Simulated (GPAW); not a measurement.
# P (buckled honeycomb monolayer): sheet polarisability

What do local fields do to the response of P (buckled honeycomb monolayer)?

Method: LDA and many-body steps on it, plane waves, in GPAW 26.7.0.

**1. Set-up**

The cell holds 2 atoms: 2 P. Its edges and angles: a = 3.220 Å, b = 3.220 Å, c = 12.200 Å, α = 90.0°, β = 90.0°, γ = 120.0°. Vacuum lies along c.

Coordinates:

```
P
1.0
     3.22044    0.00000    0.00000
    -1.61022    2.78898    0.00000
     0.00000    0.00000   12.20000
P
2
Direct
  0.33333 0.66667 0.44909
  0.66667 0.33333 0.55091
```

The structure was relaxed with LDA. The runs that relaxed it are not among those shown.

**2. Empty states on the mesh, 24×24×1 mesh, 145 bands**

This step: GPAW 26.7.0; DFT, LDA, plane waves, PAW.

The sums over transitions need many empty states on a uniform mesh; this step solves for them.

The input, run.py:

```python
import json
import numpy as np
from gpaw.mpi import world
from gpaw import GPAW

calc = GPAW('gs.gpw').fixed_density(kpts={'size': (24, 24, 1), 'gamma': True},
    nbands=169,
    convergence={'bands': 145},
    txt='nscf.txt')
calc.write('full.gpw', mode='all')
res = {}
kpts = calc.get_ibz_k_points()
res['kpts'] = kpts
res['eigenvalues'] = [calc.get_eigenvalues(kpt=k) for k in range(len(kpts))]
res['n_electrons'] = calc.get_number_of_electrons()

if world.rank == 0:
    with open('result.json', 'w') as f:
        json.dump(res, f, default=lambda x: x.tolist())
```

Started as:

```console
$ mpirun -n 4 gpaw python run.py
```

Numbers of over 12 decimals in the logs are rounded to 6 here.

The program printed:

```text
Diagonalizing LCAO Hamiltonian
Converting LCAO to pw mode
convergence criteria:
- Maximum integral of absolute [eigenst]ate change: 4e-08 eV^2 / valence electron
maximum number of iterations: 100

SCF iterations
|iter     |     time |      energy | eigst |  dens |
|iter:   1|  |             | +4.62 |       |
|iter:   2|  |             | +3.44 |       |
|iter:   3|  |             | +2.32 |       |
[...]
|iter:  13|  |             | -6.62 |       |
|iter:  14|  |             | -7.03 |       |
|iter:  15|  |             | -7.46c|       |
SCF steps: 15
  __  _  _
 | _ |_)|_||  |
 |__||  | ||/\| - 26.7.0

Input parameters:
  mode=PW(ecut=450.000000),
  convergence={'bands': 145},
  gpts=array([16, 16, 60]),
  kpts=MonkhorstPack(size=(24, 24, 1), gamma=True),
  maxiter=100,
  nbands=169,
  occupations=Occupations(name='fermi-dirac', width=0.001, fixmagmom=False),
  parallel={},
  xc=XC(name='LDA')
# Writing to full.gpw (mode='all')
  [... matrices ...]

timing:  # [seconds]
  Total: 0.201  # ━━━━━━━━━━━━━━━━━━━━━━━━━━━━━━━━━━━━━━━━━━━━━━━━━━━━━━━━━━━
```

It took 3.1 min on 4 MPI ranks of Arm Neoverse V1, shared host; peak memory 1.1 GiB; 12 min of CPU time.

Numbers from this step:

* gap: 1.844 eV
* k of the valence top: 0, 0, 0
* k of the conduction bottom: 0.375, 0, 0
* least direct gap: 2.105 eV
* k points computed: 61
* lowest point of the top converged band, above the valence top: 66.5654 eV

On this mesh the gap is 1.844 eV.

**3. RPA response**

The response function is computed on a frequency grid, with local fields up to the given cutoff.

This step: linear response, RPA, on LDA, plane waves, PAW.

The input, run.py:

```python
import json
import numpy as np
from gpaw.mpi import world
from gpaw.response.df import DielectricFunction

df = DielectricFunction('full.gpw',
    ecut=50,
    nbands=145,
    eta=0.2,
    frequencies={'type': 'nonlinear', 'domega0': 0.05, 'omega2': 10.0},
    intraband=False,
    truncation='2D',
    txt='df.txt')
res = {'optical': {}, 'eels': []}
for d in 'x':
    y0, y = df.get_polarizability(direction=d, xc='RPA', filename=None)
    res['optical'][d] = [y0.real, y0.imag, y.real, y.imag]
res['w'] = df.get_frequencies()
for q_c in [[0.0416666667, 0, 0], [0.25, 0, 0], [0.5, 0, 0], [0.75, 0, 0], [1.25, 0, 0]]:
    res['eels'].append(df.get_eels_spectrum(q_c=q_c, xc='RPA', filename=None))

if world.rank == 0:
    with open('result.json', 'w') as f:
        json.dump(res, f, default=lambda x: x.tolist())
```

Started as:

```console
$ mpirun -n 4 gpaw python run.py
```

The program printed:

```text
Using integrator: PointIntegrator
NonLinearFrequencyDescriptor(from 0.000 to 83.949 eV, 376 points)
Nonperiodic BCs:  [False False  True]
Using integrator: PointIntegrator
NonLinearFrequencyDescriptor(from 0.000 to 83.949 eV, 376 points)
Nonperiodic BCs:  [False False  True]

Calculating chi0 body with:
    Ground state adapter containing:
    Number of spins: 1
    Number of kpoints: 576
    Number of irreducible kpoints: 61
    Number of completely occupied states: 5
    Number of partially occupied states: 5
    Occupied states memory: 1.171875 M / cpu

    Linear response parametrization:
    q_c: [0.0, 0.0, 0.0]
    Number of frequency points: 376
    Planewave cutoff: 50.0
    Number of bands: 145
    Number of planewaves: 81
    Broadening (eta): 0.2
    comm.size: 4
    kncomm.size: 4
    blockcomm.size: 1

    Memory estimate of potentially large arrays:
        chi0_wGG: 37.642456 M / cpu
Integrating chi0 body.

Symmetries of q_c:
    Direct symmetries (Uq -> q): 12
    Indirect symmetries (TUq -> q): 0
In total 12 allowed symmetries.

  [... matrices ...]
61 groups of equivalent kpoints. 89.409722% reduction.

Integral kind: spectral function

Calculating chi0 optical extensions with:
    Ground state adapter containing:
    Number of spins: 1
    Number of kpoints: 576
    Number of irreducible kpoints: 61
    Number of completely occupied states: 5
    Number of partially occupied states: 5
    Occupied states memory: 1.171875 M / cpu

    Linear response parametrization:
    Number of frequency points: 376
    Planewave cutoff: 50.0
    Number of bands: 145
    Number of planewaves: 81
    Broadening (eta): 0.2
Integrating chi0 head and wings.

Symmetries of q_c:
    Direct symmetries (Uq -> q): 12
    Indirect symmetries (TUq -> q): 0
In total 12 allowed symmetries.

  [... matrices ...]
61 groups of equivalent kpoints. 89.409722% reduction.

Integral kind: spectral function wings

Calculating chi0 body with:
    Ground state adapter containing:
    Number of spins: 1
    Number of kpoints: 576
    Number of irreducible kpoints: 61
    Number of completely occupied states: 5
    Number of partially occupied states: 5
    Occupied states memory: 1.171875 M / cpu

    Linear response parametrization:
    q_c: [0.0416666667, 0.0, 0.0]
    Number of frequency points: 376
    Planewave cutoff: 50.0
    Number of bands: 145
    Number of planewaves: 81
    Broadening (eta): 0.2
    comm.size: 4
    kncomm.size: 4
    blockcomm.size: 1

    Memory estimate of potentially large arrays:
        chi0_wGG: 37.642456 M / cpu
Integrating chi0 body.

Symmetries of q_c:
    Direct symmetries (Uq -> q): 2
    Indirect symmetries (TUq -> q): 0
In total 2 allowed symmetries.

  [... matrices ...]
300 groups of equivalent kpoints. 47.916667% reduction.

Integral kind: spectral function

[... 4 further calls ...]
```

Wall time 87 s (4 MPI ranks); peak memory 1.3 GiB.

This step gave:

* static polarisability of the sheet (Å): 3.980
* the same without local fields: 4.489

The static value is 3.98.

The Im polarisability of the sheet has structure finer than the step of the table below, so its rows give means over 2 eV, whole bins alone (the curve runs from 0 to 39.8 eV). Peaks (eV: height): xx, no local fields 4.2: 12.1; xx, local fields 4.2: 11.1.

RPA, broadening 0.2 eV. Im polarisability of the sheet against photon energy; means over each step:

```
photon energy (eV)  xx, no local fields (Å)  xx, local fields (Å)
                 2                     1.30                  1.04
                 4                     8.24                  7.19
                 6                     3.35                  3.20
                 8                     1.19                  1.34
                10                    0.497                 0.517
                12                    0.282                 0.315
                14                    0.147                 0.177
                16                   0.0981                 0.119
                18                   0.0680                0.0903
                20                   0.0390                0.0760
                22                   0.0300                0.0569
                24                   0.0210                0.0368
                26                   0.0149                0.0257
                28                   0.0112                0.0179
                30                  0.00824                0.0134
                32                  0.00665               0.00867
                34                  0.00698               0.00750
                36                  0.00671               0.00637
                38                  0.00574               0.00546
```

**4. RPA response, local-field cutoff (24×24×1 mesh, 145 bands, screening to 100 eV, broadening 0.2 eV)**

Changes to run.py since step 3:

```diff
@@ -6,3 +6,3 @@
 df = DielectricFunction('full.gpw',
-    ecut=50,
+    ecut=100,
     nbands=145,
@@ -18,3 +18,3 @@
 res['w'] = df.get_frequencies()
-for q_c in [[0.0416666667, 0, 0], [0.25, 0, 0], [0.5, 0, 0], [0.75, 0, 0], [1.25, 0, 0]]:
+for q_c in [[0.5, 0, 0]]:
     res['eels'].append(df.get_eels_spectrum(q_c=q_c, xc='RPA', filename=None))
```

Started as:

```console
$ mpirun -n 4 gpaw python run.py
```

The program printed:

```text
Using integrator: PointIntegrator
NonLinearFrequencyDescriptor(from 0.000 to 83.949 eV, 376 points)
Nonperiodic BCs:  [False False  True]
Using integrator: PointIntegrator
NonLinearFrequencyDescriptor(from 0.000 to 83.949 eV, 376 points)
Nonperiodic BCs:  [False False  True]

Calculating chi0 body with:
    Ground state adapter containing:
    Number of spins: 1
    Number of kpoints: 576
    Number of irreducible kpoints: 61
    Number of completely occupied states: 5
    Number of partially occupied states: 5
    Occupied states memory: 1.171875 M / cpu

    Linear response parametrization:
    q_c: [0.0, 0.0, 0.0]
    Number of frequency points: 376
    Planewave cutoff: 100.0
    Number of bands: 145
    Number of planewaves: 253
    Broadening (eta): 0.2
    comm.size: 4
    kncomm.size: 4
    blockcomm.size: 1

    Memory estimate of potentially large arrays:
        chi0_wGG: 367.239136 M / cpu
Integrating chi0 body.

Symmetries of q_c:
    Direct symmetries (Uq -> q): 12
    Indirect symmetries (TUq -> q): 0
In total 12 allowed symmetries.

  [... matrices ...]
61 groups of equivalent kpoints. 89.409722% reduction.

Integral kind: spectral function

Calculating chi0 optical extensions with:
    Ground state adapter containing:
    Number of spins: 1
    Number of kpoints: 576
    Number of irreducible kpoints: 61
    Number of completely occupied states: 5
    Number of partially occupied states: 5
    Occupied states memory: 1.171875 M / cpu

    Linear response parametrization:
    Number of frequency points: 376
    Planewave cutoff: 100.0
    Number of bands: 145
    Number of planewaves: 253
    Broadening (eta): 0.2
Integrating chi0 head and wings.

Symmetries of q_c:
    Direct symmetries (Uq -> q): 12
    Indirect symmetries (TUq -> q): 0
In total 12 allowed symmetries.

  [... matrices ...]
61 groups of equivalent kpoints. 89.409722% reduction.

Integral kind: spectral function wings

Calculating chi0 body with:
    Ground state adapter containing:
    Number of spins: 1
    Number of kpoints: 576
    Number of irreducible kpoints: 61
    Number of completely occupied states: 5
    Number of partially occupied states: 5
    Occupied states memory: 1.171875 M / cpu

    Linear response parametrization:
    q_c: [0.5, 0.0, 0.0]
    Number of frequency points: 376
    Planewave cutoff: 100.0
    Number of bands: 145
    Number of planewaves: 246
    Broadening (eta): 0.2
    comm.size: 4
    kncomm.size: 4
    blockcomm.size: 1

    Memory estimate of potentially large arrays:
        chi0_wGG: 347.19873046875 M / cpu
Integrating chi0 body.

Symmetries of q_c:
    Direct symmetries (Uq -> q): 4
    Indirect symmetries (TUq -> q): 0
In total 4 allowed symmetries.

  [... matrices ...]
157 groups of equivalent kpoints. 72.743056% reduction.

Integral kind: spectral function
```

Run time: 39 s. Hardware: 4 MPI ranks; peak memory 4.6 GiB; 2.6 min of CPU time.

Numbers from this step:

```yaml
static_polarisability_of_the_sheet_a: 3.830
the_same_without_local_fields: 4.489
```

The static value is 3.83.

**5. RPA response, fewer bands (24×24×1 mesh, 10 bands, screening to 50 eV, broadening 0.2 eV)**

Changes to run.py since step 4:

```diff
@@ -6,4 +6,4 @@
 df = DielectricFunction('full.gpw',
-    ecut=100,
-    nbands=145,
+    ecut=50,
+    nbands=10,
     eta=0.2,
@@ -18,3 +18,3 @@
 res['w'] = df.get_frequencies()
-for q_c in [[0.5, 0, 0]]:
+for q_c in []:
     res['eels'].append(df.get_eels_spectrum(q_c=q_c, xc='RPA', filename=None))
```

Started as:

```console
$ mpirun -n 4 gpaw python run.py
```

The program printed:

```text
Using integrator: PointIntegrator
NonLinearFrequencyDescriptor(from 0.000 to 24.663 eV, 245 points)
Nonperiodic BCs:  [False False  True]
Using integrator: PointIntegrator
NonLinearFrequencyDescriptor(from 0.000 to 24.663 eV, 245 points)
Nonperiodic BCs:  [False False  True]

Calculating chi0 body with:
    Ground state adapter containing:
    Number of spins: 1
    Number of kpoints: 576
    Number of irreducible kpoints: 61
    Number of completely occupied states: 5
    Number of partially occupied states: 5
    Occupied states memory: 1.171875 M / cpu

    Linear response parametrization:
    q_c: [0.0, 0.0, 0.0]
    Number of frequency points: 245
    Planewave cutoff: 50.0
    Number of bands: 10
    Number of planewaves: 81
    Broadening (eta): 0.2
    comm.size: 4
    kncomm.size: 4
    blockcomm.size: 1

    Memory estimate of potentially large arrays:
        chi0_wGG: 24.527664 M / cpu
Integrating chi0 body.

Symmetries of q_c:
    Direct symmetries (Uq -> q): 12
    Indirect symmetries (TUq -> q): 0
In total 12 allowed symmetries.

  [... matrices ...]
61 groups of equivalent kpoints. 89.409722% reduction.

Integral kind: spectral function

Calculating chi0 optical extensions with:
    Ground state adapter containing:
    Number of spins: 1
    Number of kpoints: 576
    Number of irreducible kpoints: 61
    Number of completely occupied states: 5
    Number of partially occupied states: 5
    Occupied states memory: 1.171875 M / cpu

    Linear response parametrization:
    Number of frequency points: 245
    Planewave cutoff: 50.0
    Number of bands: 10
    Number of planewaves: 81
    Broadening (eta): 0.2
Integrating chi0 head and wings.

Symmetries of q_c:
    Direct symmetries (Uq -> q): 12
    Indirect symmetries (TUq -> q): 0
In total 12 allowed symmetries.

  [... matrices ...]
61 groups of equivalent kpoints. 89.409722% reduction.

Integral kind: spectral function wings
```

The job ended after 4.5 s (4 MPI ranks; peak memory 0.95 GiB).

Numbers from this step:

```
static polarisability of the sheet (Å) : 3.881
the same without local fields          : 4.400
```

**6. RPA response, scissors (24×24×1 mesh, 145 bands, screening to 50 eV, broadening 0.2 eV)**

Changes to run.py since step 5:

```diff
@@ -7,3 +7,3 @@
     ecut=50,
-    nbands=10,
+    nbands=145,
     eta=0.2,
@@ -12,2 +12,3 @@
     truncation='2D',
+    eshift=1.0,
     txt='df.txt')
```

Started as:

```console
$ mpirun -n 4 gpaw python run.py
```

The program printed:

```text
Using integrator: PointIntegrator
NonLinearFrequencyDescriptor(from 0.000 to 83.949 eV, 376 points)
Nonperiodic BCs:  [False False  True]
Using integrator: PointIntegrator
NonLinearFrequencyDescriptor(from 0.000 to 83.949 eV, 376 points)
Nonperiodic BCs:  [False False  True]

Calculating chi0 body with:
    Ground state adapter containing:
    Number of spins: 1
    Number of kpoints: 576
    Number of irreducible kpoints: 61
    Number of completely occupied states: 5
    Number of partially occupied states: 5
    Occupied states memory: 1.171875 M / cpu

[...]
Ground state adapter containing:
    Number of spins: 1
    Number of kpoints: 576
    Number of irreducible kpoints: 61
    Number of completely occupied states: 5
    Number of partially occupied states: 5
    Occupied states memory: 1.171875 M / cpu

    Linear response parametrization:
    Number of frequency points: 376
    Planewave cutoff: 50.0
    Number of bands: 145
    Number of planewaves: 81
    Broadening (eta): 0.2
Integrating chi0 head and wings.

Symmetries of q_c:
    Direct symmetries (Uq -> q): 12
    Indirect symmetries (TUq -> q): 0
In total 12 allowed symmetries.

  [... matrices ...]
61 groups of equivalent kpoints. 89.409722% reduction.

Integral kind: spectral function wings
```

It took 11 s on 4 MPI ranks; peak memory 1.2 GiB.

Numbers from this step:

| Property | Result |
| --- | --- |
| static polarisability of the sheet (Å) | 3.246 |
| the same without local fields | 3.611 |

The static value is 3.25.

**7. RPA response, q off the mesh (24×24×1 mesh, 145 bands, screening to 30 eV, broadening 0.2 eV)**

Changes to run.py since step 6:

```diff
@@ -6,3 +6,3 @@
 df = DielectricFunction('full.gpw',
-    ecut=50,
+    ecut=30,
     nbands=145,
@@ -12,3 +12,2 @@
     truncation='2D',
-    eshift=1.0,
     txt='df.txt')
@@ -19,3 +18,3 @@
 res['w'] = df.get_frequencies()
-for q_c in []:
+for q_c in [[0.137, 0, 0]]:
     res['eels'].append(df.get_eels_spectrum(q_c=q_c, xc='RPA', filename=None))
```

Started as:

```console
$ mpirun -n 4 gpaw python run.py
```

The program printed:

```text
Using integrator: PointIntegrator
NonLinearFrequencyDescriptor(from 0.000 to 83.949 eV, 376 points)
Nonperiodic BCs:  [False False  True]
Using integrator: PointIntegrator
NonLinearFrequencyDescriptor(from 0.000 to 83.949 eV, 376 points)
Nonperiodic BCs:  [False False  True]

Calculating chi0 body with:
    Ground state adapter containing:
    Number of spins: 1
    Number of kpoints: 576
    Number of irreducible kpoints: 61
    Number of completely occupied states: 5
    Number of partially occupied states: 5
    Occupied states memory: 1.171875 M / cpu

[...]
Number of frequency points: 376
    Planewave cutoff: 30.0
    Number of bands: 145
    Number of planewaves: 47
    Broadening (eta): 0.2
    comm.size: 4
    kncomm.size: 4
    blockcomm.size: 1

    Memory estimate of potentially large arrays:
        chi0_wGG: 12.673706 M / cpu
Integrating chi0 body.

Symmetries of q_c:
    Direct symmetries (Uq -> q): 2
    Indirect symmetries (TUq -> q): 0
In total 2 allowed symmetries.

  [... matrices ...]
300 groups of equivalent kpoints. 47.916667% reduction.

Integral kind: spectral function

--- the script ended with ---
ValueError: Requested k-point is not on the grid. Please check that your q-points of interest are commensurate with the k-point grid.
```

Wall time 24 s (4 MPI ranks); peak memory 1 GiB.

The run stopped with an error after 24 s.

The program's words: ValueError: Requested k-point is not on the grid. Please check that your q-points of interest are commensurate with the k-point grid.

The fault put into this input: q off the mesh.

**8. The runs together**

Times are wall times on 4 MPI ranks of Arm Neoverse V1, shared host, good to a factor of about two.

The polarisability of a sheet is α = (ε − 1) L / 4π, with L the height of the cell, and does not depend on L.

```
                                                                                               run  static polarisability (Å)  without local fields   time
                                                                                      RPA response                       3.98                  4.49   87 s
RPA response, local-field cutoff (24×24×1 mesh, 145 bands, screening to 100 eV, broadening 0.2 eV)                       3.83                  4.49   39 s
         RPA response, fewer bands (24×24×1 mesh, 10 bands, screening to 50 eV, broadening 0.2 eV)                       3.88                  4.40  4.5 s
           RPA response, scissors (24×24×1 mesh, 145 bands, screening to 50 eV, broadening 0.2 eV)                       3.25                  3.61   11 s
```

**9. Results**

```
RPA response                                                                                       : static polarisability (Å) 3.98
RPA response, local-field cutoff (24×24×1 mesh, 145 bands, screening to 100 eV, broadening 0.2 eV) : static polarisability (Å) 3.83
RPA response, fewer bands (24×24×1 mesh, 10 bands, screening to 50 eV, broadening 0.2 eV)          : static polarisability (Å) 3.88
RPA response, scissors (24×24×1 mesh, 145 bands, screening to 50 eV, broadening 0.2 eV)            : static polarisability (Å) 3.25
```

In the optical limit the electronic static polarisability (Å) is 3.98, against 4.49 without local fields. RPA response, local-field cutoff (24×24×1 mesh, 145 bands, screening to 100 eV, broadening 0.2 eV): static polarisability (Å) = 3.83. RPA response, fewer bands (24×24×1 mesh, 10 bands, screening to 50 eV, broadening 0.2 eV): static polarisability (Å) = 3.88. RPA response, scissors (24×24×1 mesh, 145 bands, screening to 50 eV, broadening 0.2 eV): static polarisability (Å) = 3.25. ε(0) converges slowly with a Γ-centred mesh, and this one is not shown settled. Unless a shift is named, the levels are those of the density functional, and only a kernel with a long-range part can bind an exciton.

[Paths, hosts, dates, memory and timing lines, banners, echoed tables and standing remarks are left out of the program output.]

[Logs are printed without paths, hosts, clocks, repeated set-up lines and the standing remarks that a program may print on its own settings, such as how far it seeks lower states.]

[Runs of the session that timed out or met a known fault of the program may be left out.]

[Hosts, paths, dates, database ids (printed as entryN), source tags and the programs' standing remarks are cut or masked in the printed files.]
